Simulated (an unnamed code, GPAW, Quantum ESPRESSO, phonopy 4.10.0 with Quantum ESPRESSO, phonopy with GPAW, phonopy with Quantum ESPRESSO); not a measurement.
# LiSc (Pm-3m): phonons from several programs

How far do programs and bases agree on the phonons of LiSc (Pm-3m)?

Program: Quantum ESPRESSO 7.5. Level of theory: DFT LDA, plane waves, GBRV ultrasoft pseudopotentials (first level). Results are calculated unless marked as measured.

The structure was built from a prototype and need not be the compound's stable phase.

**1. The starting structure**

It takes space group Pm-3m (No. 221, cubic). The conventional cell has a = 3.231 Å, b = 3.231 Å, c = 3.231 Å, α = 90.00°, β = 90.00°, γ = 90.00°. Nearest to Sc lie 8 Li at 2.80 Å. Li has 8 Sc at 2.80 Å nearest. Farther neighbours are not listed.

**2. A probe with smearing**

A cheap run with smearing and empty bands tells whether the crystal has a gap, which sets the smearing width and the k meshes later on.

This step: DFT LDA, scalar-relativistic, plane waves, PAW; PAW set soft_1 (unnamed code).

input.yaml reads:

```yaml
crystal:
  lattice:
    - [3.23133, 0.0, 0.0]
    - [0.0, 3.23133, 0.0]
    - [0.0, 0.0, 3.23133]
  atoms:
    - { symbol: Sc, position: [0.5, 0.5, 0.5] }
    - { symbol: Li, position: [0.0, 0.0, 0.0] }
kpoints:
  mp_grid: { grid: [6, 6, 6] }
hamiltonian:
  xc: lda
  pseudopotentials: { kind: paw, paw: { folder: soft_1 }, xc_functional: pbe }
scf:
  occupations: { method: gaussian, width: 0.1 }
output:
  forces: true
  stress: true
  eigenvalues: true
```

Launch:

```
$ dft run input.yaml --threads 4 --pin off --max-ram 9216MiB --backend cpu --events-out ev --progress --plain --runs-dir out
```

Numbers of over 12 decimals in the logs are rounded to 6 here.

Output:

```text
Engine: dft, x86_64-unknown-linux-gnu
Pseudopotentials: kind: paw
Pseudopotential: Sc, paw, valence charge 11, recommended cutoff 420 eV (normal), soft_1/Sc.paw
Pseudopotential: Li, paw, valence charge 3, recommended cutoff 420 eV (normal), soft_1/Li.paw
Functional definition: SPW92
  exchange = slater_x
  correlation = pw_c
Crystal: 2 atoms, lattice volume = 33.740 Å³
Basis set: ecut = 420 eV, 691 PW (Γ)
Bands: 11, of which v1, the nominal top of the filled ones, is band 7 counted from 1 (6 counted from 0)
Symmetry: 48 space group operations
Space group: Pm-3m (ITA 221), of the structure as read, at distance tolerance 3.2e-5 Å
k-points: 20 of 216
Non-local potential: Sc, projectors of the file, l = 0: 3, l = 1: 2, l = 2: 3, l = 3: 1
Non-local potential: Li, projectors of the file, l = 0: 3, l = 1: 2, l = 2: 1
PAW form: soft (Blöchl's): semilocal exchange-correlation on the pseudo side does not see the compensation charge
[...]
E_ewald      = -939.772679
  E_core_change = 0.304923  (= ΣΔE_core)
  E_smearing   = -0.012879  (= −TS)
  E_closure    = 0.000000  (closes the sum)
  Σ components = -2290.059720   (vs F -2290.059720, Δ=0.00e0)
--- Forces (eV/Å), atoms counted from 1 ---
  atom   1  Sc     0.00000000    -0.00000000     0.00000000
  atom   2  Li     0.00000000     0.00000000     0.00000000
  max |Σ_I F_I| component: 2.00e-29 eV/Å
--- Stress (GPa, compression-positive) ---
        7.892702      -0.000000       0.000000
       -0.000000       7.892702       0.000000
        0.000000       0.000000       7.892702
  P = ⅓ Tr σ = 7.8927 GPa (78.927 kbar)
--- Band table (eV; the first three rows and the last of 20) ---
  k-point 0: bands = [... 3 lower, -20.0397, -20.0397, 2.8755, 7.5207, 7.5207, 10.8973, 10.8973, 10.8973]
  k-point 1: bands = [... 3 lower, -20.0339, -20.0339, 3.2471, 7.5532, 7.6569, 10.3771, 10.3771, 10.9308]
  k-point 2: bands = [... 3 lower, -20.0225, -20.0225, 4.1584, 7.3483, 7.9542, 9.6367, 9.6367, 10.9987]
  k-point 19: bands = [... 3 lower, -20.2278, -20.2278, 6.5952, 6.5952, 6.5952, 11.7884, 11.7884, 13.1819]
[key lines of the parts left out:]
SCF converged after 7 iterations
Free energy (F): -2290.059720 eV
Fermi energy:    7.609157 eV
```

It took 0.53 s on 4 threads of Intel Xeon at 2.70GHz, shared host; peak memory 0.3 GiB; 0.97 s of CPU time.

Numbers from this step:

* pressure: 7.893 GPa
* volume per atom: 16.87 Å³
* gap on the k-mesh: 0 eV

No gap opens on this mesh, so smearing is kept; the start stands at 7.9 GPa.

**3. The level's own cell, Quantum ESPRESSO LDA**

A level has its own equilibrium cell, which is sought here; levels that aren't relaxed below take the first one's cell. Plane waves with GBRV ultrasoft potentials: the basis doesn't move with the atoms and converges with the cutoff.

This step: DFT LDA, plane waves, GBRV ultrasoft pseudopotentials (Quantum ESPRESSO 7.5).

relax.py reads:

```python
import os
import numpy as np
from ase.io import read, write
from ase.calculators.espresso import Espresso, EspressoProfile
from ase.constraints import FixSymmetry
from ase.optimize import BFGS
from ase.filters import FrechetCellFilter

def calculator(label):
    return Espresso(profile=EspressoProfile(command='mpirun -n 4 pw.x -nk 4', pseudo_dir=os.path.abspath('pseudo')), directory=label,
                    pseudopotentials={'Sc': 'Sc.upf', 'Li': 'Li.upf'}, kpts=(14, 14, 14),
                    input_data=dict(ecutwfc=61.0, ecutrho=366.0, occupations='smearing', smearing='fd', degauss=0.00735, conv_thr=1e-10,
                                    mixing_beta=0.7, electron_maxstep=200, tprnfor=True, tstress=True))

atoms = read('POSCAR')
atoms.set_constraint(FixSymmetry(atoms, symprec=1e-3))
atoms.calc = calculator('relax')
opt = BFGS(FrechetCellFilter(atoms), trajectory='relax.traj')
if not opt.run(fmax=0.002, steps=80):
    raise RuntimeError('relaxation not converged')
print('cell', atoms.cell.cellpar().round(4), 'volume per atom', round(atoms.get_volume() / len(atoms), 4))
```

POSCAR reads:

```
Sc Li
 1.0000000000000000
     3.2313299999999998    0.0000000000000000    0.0000000000000000
     0.0000000000000000    3.2313299999999998    0.0000000000000000
     0.0000000000000000    0.0000000000000000    3.2313299999999998
 Sc  Li 
   1   1
Direct
  0.5000000000000000  0.5000000000000000  0.5000000000000000
  0.0000000000000000  0.0000000000000000  0.0000000000000000
```

Launch:

```
$ python relax.py
```

Output:

```text
[clock times left out]
Step          Energy          fmax
BFGS:    0    -1477.075626        0.833153
BFGS:    1    -1477.103539        0.724238
BFGS:    2    -1477.195891        0.065910
BFGS:    3    -1477.196821        0.006199
BFGS:    4    -1477.196834        0.000360
cell [ 3.3967  3.3967  3.3967 90.     90.     90.    ] volume per atom 19.594
```

The steps of the relaxation:

| step | energy less that of the first step (eV) | volume (Å³) |
| --- | --- | --- |
| 1 | 0.0000 | 33.74 |
| 2 | -0.0279 | 34.35 |
| 3 | -0.1203 | 38.68 |
| 4 | -0.1212 | 39.14 |
| 5 | -0.1212 | 39.19 |

| conventional cell, symmetrised | before | after | change |
| --- | --- | --- | --- |
| a (Å) | 3.231 | 3.397 | +5.1 % |
| b (Å) | 3.231 | 3.397 | +5.1 % |
| c (Å) | 3.231 | 3.397 | +5.1 % |
| volume (Å³/atom) | 16.87 | 19.59 | +16.1 % |

The relaxed structure:

```cif
data_structure
_symmetry_space_group_name_H-M 'P 1'
_symmetry_Int_Tables_number 1
_cell_length_a 3.3967
_cell_length_b 3.3967
_cell_length_c 3.3967
_cell_angle_alpha 90.000
_cell_angle_beta 90.000
_cell_angle_gamma 90.000
_cell_volume 39.19
loop_
_atom_site_label
_atom_site_type_symbol
_atom_site_fract_x
_atom_site_fract_y
_atom_site_fract_z
_atom_site_occupancy
Sc1 Sc 0.50000 0.50000 0.50000 1
Li2 Li 0.00000 0.00000 0.00000 1
```

Numbers from this step:

* volume per atom: 19.59 Å³

The cutoff is raised for this step, since the stress converges more slowly than the forces and a low one would shrink the cell.

**4. Displaced cells, Quantum ESPRESSO LDA (own cell)**

Moving one atom of a 2×2×2 supercell by 0.02 Å and reading all forces gives a row of force constants; symmetry keeps the number of cells small.

forces.py reads:

```python
import os
import numpy as np
from ase.io import read, write
from ase.calculators.espresso import Espresso, EspressoProfile
from glob import glob

def calculator(label):
    return Espresso(profile=EspressoProfile(command='mpirun -n 4 pw.x -nk 4', pseudo_dir=os.path.abspath('pseudo')), directory=label,
                    pseudopotentials={'Sc': 'Sc.upf', 'Li': 'Li.upf'}, kpts=(6, 6, 6),
                    input_data=dict(ecutwfc=45.0, ecutrho=270.0, occupations='smearing', smearing='fd', degauss=0.00735, conv_thr=1e-10,
                                    mixing_beta=0.7, electron_maxstep=200, tprnfor=True, tstress=False))

forces = []
for name in sorted(glob('POSCAR-*')):
    atoms = read(name, format='vasp')
    atoms.calc = calculator(name.replace('POSCAR', 'disp'))
    forces.append(atoms.get_forces())
    print(name, 'energy', round(atoms.get_potential_energy(), 6), 'eV  largest force', round(float(abs(forces[-1]).max()), 5), 'eV/A', flush=True)
np.save('forces.npy', np.array(forces))
```

POSCAR reads:

```
Sc Li
 1.0000000000000000
     3.3966520999999998    0.0000000000000000    0.0000000000000000
     0.0000000000000000    3.3966520999999998    0.0000000000000000
     0.0000000000000000    0.0000000000000000    3.3966520999999998
 Sc  Li 
   1   1
Direct
  0.5000000000000000  0.5000000000000000  0.5000000000000000
  0.0000000000000000  0.0000000000000000  0.0000000000000000
```

displace.py reads:

```python
import phonopy
from phonopy.interface.calculator import read_crystal_structure, write_supercells_with_displacements

cell, info = read_crystal_structure('POSCAR', interface_mode='vasp')
ph = phonopy.Phonopy(cell, supercell_matrix=[2, 2, 2], primitive_matrix='P')
ph.generate_displacements(distance=0.02)
write_supercells_with_displacements('vasp', ph.supercell, ph.supercells_with_displacements)
ph.save('phonopy_disp.yaml')
print(len(ph.supercells_with_displacements), 'displaced supercells of', len(ph.supercell), 'atoms')
```

Launch:

```
$ python displace.py
$ python forces.py
```

Output:

```text
POSCAR-001 energy -11817.557676 eV  largest force 0.05978 eV/A
POSCAR-002 energy -11817.557723 eV  largest force 0.05602 eV/A
```

The largest force components lie between 0.056 and 0.060 eV/Å. The forces are taken at 45 Ry, well under the cutoff of the relaxation, so they carry a larger basis error.

**5. Force constants by phonopy, Quantum ESPRESSO LDA (own cell)**

Forces over shifts give the constants, symmetry fills in the rest, and the drift of the forces is removed so that the acoustic modes vanish at Γ. Only wavevectors that fit the supercell are exact.

phonons.py reads:

```python
import numpy as np
import phonopy

ph = phonopy.load('phonopy_disp.yaml', produce_fc=False, is_nac=False)
f = np.load('forces.npy')
ph.forces = f - f.mean(axis=1, keepdims=True)
ph.produce_force_constants()
ph.symmetrize_force_constants()
ph.run_mesh([2, 2, 2], is_gamma_center=True)
for q, w, x in zip(ph.mesh.qpoints, ph.mesh.weights, ph.mesh.frequencies):
    print('q', np.round(q, 4), 'weight', w, 'THz', np.round(x, 3))
ph.run_mesh([15, 15, 15], is_gamma_center=True)
ph.run_thermal_properties(temperatures=[100, 300], cutoff_frequency=0.05)
for t, F, S, C in zip(*ph.thermal_properties.thermal_properties):
    print(f'T {t:.0f} K  F {F:.3f} kJ/mol  S {S:.3f} J/K/mol  Cv {C:.3f} J/K/mol')
```

Launch:

```
$ python phonons.py
```

Output:

```text
q [0. 0. 0.] weight 1 THz [ 0.     0.     0.    11.124 11.124 11.124]
q [-0.5  0.   0. ] weight 3 THz [ 3.434  3.848  3.848  9.564 10.528 10.528]
q [-0.5 -0.5  0. ] weight 3 THz [ 2.682  2.682  2.916  9.416  9.416 11.149]
q [-0.5 -0.5 -0.5] weight 1 THz [5.715 5.715 5.715 9.136 9.136 9.136]
T 100 K  F 7.431 kJ/mol  S 17.679 J/K/mol  Cv 24.686 J/K/mol
T 300 K  F -0.394 kJ/mol  S 57.070 J/K/mol  Cv 44.437 J/K/mol
```

Worked out from the results:

```yaml
share_of_modes_beyond_3i_cm_minus1_on_the_dense_interpolated_mesh: 0
mean_frequency: 225.1 cm⁻¹
debye_temperature_second_moment: 470 K
logarithmic_mean_frequency: 191.2 cm⁻¹
lowest_frequency_on_the_path: 0 cm⁻¹
highest_optical_zone_centre_mode_no_lo_to_term: 371.1 cm⁻¹
lowest_optical_zone_centre_mode: 371.1 cm⁻¹
lowest_mode_on_the_q_mesh_acoustic_ones_at_the_zone_centre_apart: 89.47 cm⁻¹
zero_point_energy_per_atom: 41.87 meV
heat_capacity_at_300_k: 22.22 J/(mol atoms K)
vibrational_entropy_at_300_k: 28.55 J/(mol atoms K)
```

No LO-TO term; unit eigenvectors of the mass-weighted matrix. The modes at Γ (shares of kinetic energy by element, %):

```
mode  frequency (cm⁻¹)  symmetry  Sc %  Li %
   1               0.0       T1u    87    13
   2               0.0       T1u    87    13
   3               0.0       T1u    87    13
   4             371.1       T1u    13    87
   5             371.1       T1u    13    87
   6             371.1       T1u    13    87
```

Displacements in mode 6 (371.1 cm⁻¹), the largest set to 1:
```
Sc1  0.00 -0.15  0.00
Li2  0.00  1.00  0.00
```

Frequencies (cm⁻¹) at each irreducible wavevector; negative means imaginary. Frequencies by wavevector:

```csv
q (fractions),star,mode 1,mode 2,mode 3,mode 4,mode 5,mode 6
0 0 0,1,0,0,0,371.1,371.1,371.1
-0.5 0 0,3,114.5,128.4,128.4,319,351.2,351.2
-0.5 -0.5 0,3,89.47,89.47,97.28,314.1,314.1,371.9
-0.5 -0.5 -0.5,1,190.6,190.6,190.6,304.8,304.8,304.8
```

Phonopy, no LO-TO term. The phonon branches at the labelled points (cm⁻¹):

```
    point  branch 1  branch 2  branch 3  branch 4  branch 5  branch 6
        Γ         0         0         0       371       371       371
  halfway        73        88        88       348       362       362
        X       114       128       128       319       351       351
  halfway       106       111       114       316       332       362
        M        90        90        97       314       314       372
  halfway        57       102       124       331       349       362
        Γ         0         0         0       371       371       371
  halfway       105       105       134       331       342       342
        R       191       191       191       305       305       305
  halfway       123       130       141       313       333       339
        X       114       128       128       319       351       351
jump to R       191       191       191       305       305       305
  halfway       146       146       151       311       311       340
        M        90        90        97       314       314       372
```

The phonon branches as a text plot (rows in cm⁻¹):

```
    364 |*****     ********************                        **
    349 |   *******         ***      ****            *****    *
    333 |     *    **     ** *         ***        ****      **
    318 |      **************             ****  ********** * ****
    302 |                                     ****        ***
    287 |
    271 |
    256 |
    240 |
    225 |
    209 |
    194 |                                     **          *
    178 |                                   *** **         *
    163 |                                  *     **         *
    147 |                                 *       ***        *
    132 |      ****        **          ***         *******    *
    116 |     *******     *  *        *             ******    *
    101 |    **     ***********      *  *                      **
     85 |   **        *****   *        *                        *
     70 |   *              **  *    * *
     54 |  *                 *  *    *
     39 | *                   * *  **
     23 |**                    *** *
      8 |*                       **
         Γ      X      M          Γ            R        X|R     M
```

The phonon density of states has structure finer than the step of the table below, so its rows give means over 20 cm⁻¹, whole bins alone (the curve runs from -10 to 393 cm⁻¹). Peaks (cm⁻¹: height): Li 316.7: 0.0713, 357.2: 0.0592; Sc 124.2: 0.0693.

Phonopy on the run's constants, 17x17x17 mesh, Gaussian sigma 2.9 cm-1. The phonon density of states by wavenumber; means over each step; values in 1/cm⁻¹/cell:

```
wavenumber (cm⁻¹)       Li       Sc
                0   6.7e-6   4.2e-5
               20   1.2e-4   7.9e-4
               40   3.7e-4  0.00278
               60   7.9e-4  0.00672
               80  0.00135   0.0140
              100  0.00187   0.0321
              120  0.00137   0.0559
              140   5.5e-4   0.0203
              160   2.3e-4  0.00747
              180   5.2e-5  0.00320
              200        0   9.6e-5
              220        0        0
              240        0        0
              260        0        0
              280        0        0
              300  0.00480   2.3e-4
              320   0.0523  0.00247
              340   0.0392  0.00171
              360   0.0455  0.00221
              380  0.00153   1.1e-4
```

Harmonic thermodynamic functions per atom, summed by phonopy over a mesh off the zone centre; melting is ignored. Thermodynamic functions:

| T (K) | F_vib (meV/atom) | S (J/mol-atom/K) | C_V (J/mol-atom/K) |
| --- | --- | --- | --- |
| 0 | 41.87 | 0 | 0 |
| 50 | 41.48 | 2.686 | 5.778 |
| 100 | 38.5 | 8.85 | 12.35 |
| 200 | 23.3 | 20.03 | 19.58 |
| 300 | -2.08 | 28.55 | 22.22 |
| 400 | -35.2 | 35.12 | 23.34 |
| 500 | -74.42 | 40.39 | 23.89 |
| 600 | -118.6 | 44.77 | 24.2 |
| 700 | -167 | 48.52 | 24.39 |
| 800 | -219 | 51.79 | 24.52 |
| 900 | -274.2 | 54.68 | 24.61 |
| 1000 | -332.3 | 57.28 | 24.67 |

The lowest mode on the 2×2×2 mesh, acoustic ones at Γ apart, lies at 89 cm⁻¹.

**6. Relaxing the cell, GPAW LDA**

A level has its own equilibrium cell, which is sought here; levels that aren't relaxed below take the first one's cell. Plane waves don't move with the atoms and converge with the cutoff; the PAW setups add fixed atomic parts.

This step: DFT LDA, scalar-relativistic, plane waves, GPAW PAW setups (GPAW 26.7.0).

relax.py reads:

```python
import os
import numpy as np
from ase.io import read, write
from gpaw import GPAW, PW, FermiDirac
from ase.constraints import FixSymmetry
from ase.optimize import BFGS
from ase.filters import FrechetCellFilter

def calculator(label):
    return GPAW(mode=PW(850), xc='LDA', kpts={'size': (12, 12, 12), 'gamma': True}, occupations=FermiDirac(0.1),
                convergence={'forces': 1e-4, 'density': 1e-7}, maxiter=200, txt=label + '.txt')

atoms = read('POSCAR')
atoms.set_constraint(FixSymmetry(atoms, symprec=1e-3))
atoms.calc = calculator('relax')
opt = BFGS(FrechetCellFilter(atoms), trajectory='relax.traj')
if not opt.run(fmax=0.002, steps=80):
    raise RuntimeError('relaxation not converged')
print('cell', atoms.cell.cellpar().round(4), 'volume per atom', round(atoms.get_volume() / len(atoms), 4))
```

POSCAR is that of step 4.

Launch:

```
$ mpirun -n 4 gpaw python relax.py
```

Output:

```text
[clock times left out]
Step          Energy          fmax
BFGS:    0       -6.803575        0.031982
BFGS:    1       -6.803617        0.028542
BFGS:    2       -6.803781        0.000163
cell [ 3.4039  3.4039  3.4039 90.     90.     90.    ] volume per atom 19.7192
cell [ 3.4039  3.4039  3.4039 90.     90.     90.    ] volume per atom 19.7192
cell [ 3.4039  3.4039  3.4039 90.     90.     90.    ] volume per atom 19.7192
cell [ 3.4039  3.4039  3.4039 90.     90.     90.    ] volume per atom 19.7192
```

The steps of the relaxation:

```csv
step,energy less that of the first step (eV),volume (Å³)
1,0.0000,39.19
2,0.0000,39.21
3,-0.0002,39.44
```

```csv
"conventional cell, symmetrised",before,after,change
a (Å),3.397,3.404,+0.2 %
b (Å),3.397,3.404,+0.2 %
c (Å),3.397,3.404,+0.2 %
volume (Å³/atom),19.59,19.72,+0.6 %
```

Final coordinates:

```cif
data_structure
_symmetry_space_group_name_H-M 'P 1'
_symmetry_Int_Tables_number 1
_cell_length_a 3.4039
_cell_length_b 3.4039
_cell_length_c 3.4039
_cell_angle_alpha 90.000
_cell_angle_beta 90.000
_cell_angle_gamma 90.000
_cell_volume 39.44
loop_
_atom_site_label
_atom_site_type_symbol
_atom_site_fract_x
_atom_site_fract_y
_atom_site_fract_z
_atom_site_occupancy
Sc1 Sc 0.50000 0.50000 0.50000 1
Li2 Li 0.00000 0.00000 0.00000 1
```

Numbers from this step:

```
volume per atom : 19.72 Å³
```

Its volume is 0.6 % above that of the first level. The cutoff is raised for this step, since the stress converges more slowly than the forces and a low one would shrink the cell.

**7. Forces on displaced supercells, GPAW LDA (own cell)**

forces.py reads:

```python
import os
import numpy as np
from ase.io import read, write
from gpaw import GPAW, PW, FermiDirac
from glob import glob
from ase.parallel import parprint, world

def calculator(label):
    return GPAW(mode=PW(650), xc='LDA', kpts={'size': (5, 5, 5), 'gamma': True}, occupations=FermiDirac(0.1),
                convergence={'forces': 1e-4, 'density': 1e-7}, maxiter=200, txt=label + '.txt')

forces = []
for name in sorted(glob('POSCAR-*')):
    atoms = read(name, format='vasp')
    atoms.calc = calculator(name.replace('POSCAR', 'disp'))
    forces.append(atoms.get_forces())
    parprint(name, 'energy', round(atoms.get_potential_energy(), 6), 'eV  largest force', round(float(abs(forces[-1]).max()), 5), 'eV/A', flush=True)
if world.rank == 0:
    np.save('forces.npy', np.array(forces))
```

POSCAR reads:

```
Sc Li
 1.0000000000000000
     3.4038738000000008    0.0000000000000000    0.0000000000000000
     0.0000000000000000    3.4038738000000008    0.0000000000000000
     0.0000000000000000    0.0000000000000000    3.4038738000000008
 Sc  Li 
   1   1
Direct
  0.5000000000000000  0.5000000000000000  0.5000000000000000
  0.0000000000000000  0.0000000000000000  0.0000000000000000
```

displace.py is that of step 4.

Launch:

```
$ python displace.py
$ mpirun -n 4 gpaw python forces.py
```

Output:

```text
POSCAR-001 energy -54.06325 eV  largest force 0.05955 eV/A
POSCAR-002 energy -54.063273 eV  largest force 0.05599 eV/A
```

Numbers from this step:

| Item | Value |
| --- | --- |
| net force left over, by displaced cell | 0, 0 eV/Å |

The largest force components lie between 0.056 and 0.060 eV/Å. The forces are taken at 650 eV, well under the cutoff of the relaxation, so they carry a larger basis error.

(Part 1 of 2 ends here.)

[Host names and launcher messages were left out of these logs when they were recorded.]

[Logs are printed without paths, hosts, clocks, repeated set-up lines and the standing remarks that a program may print on its own settings, such as how far it seeks lower states.]

[Hosts, paths, dates, database ids (printed as entryN), source tags and the programs' standing remarks are cut or masked in the printed files.]
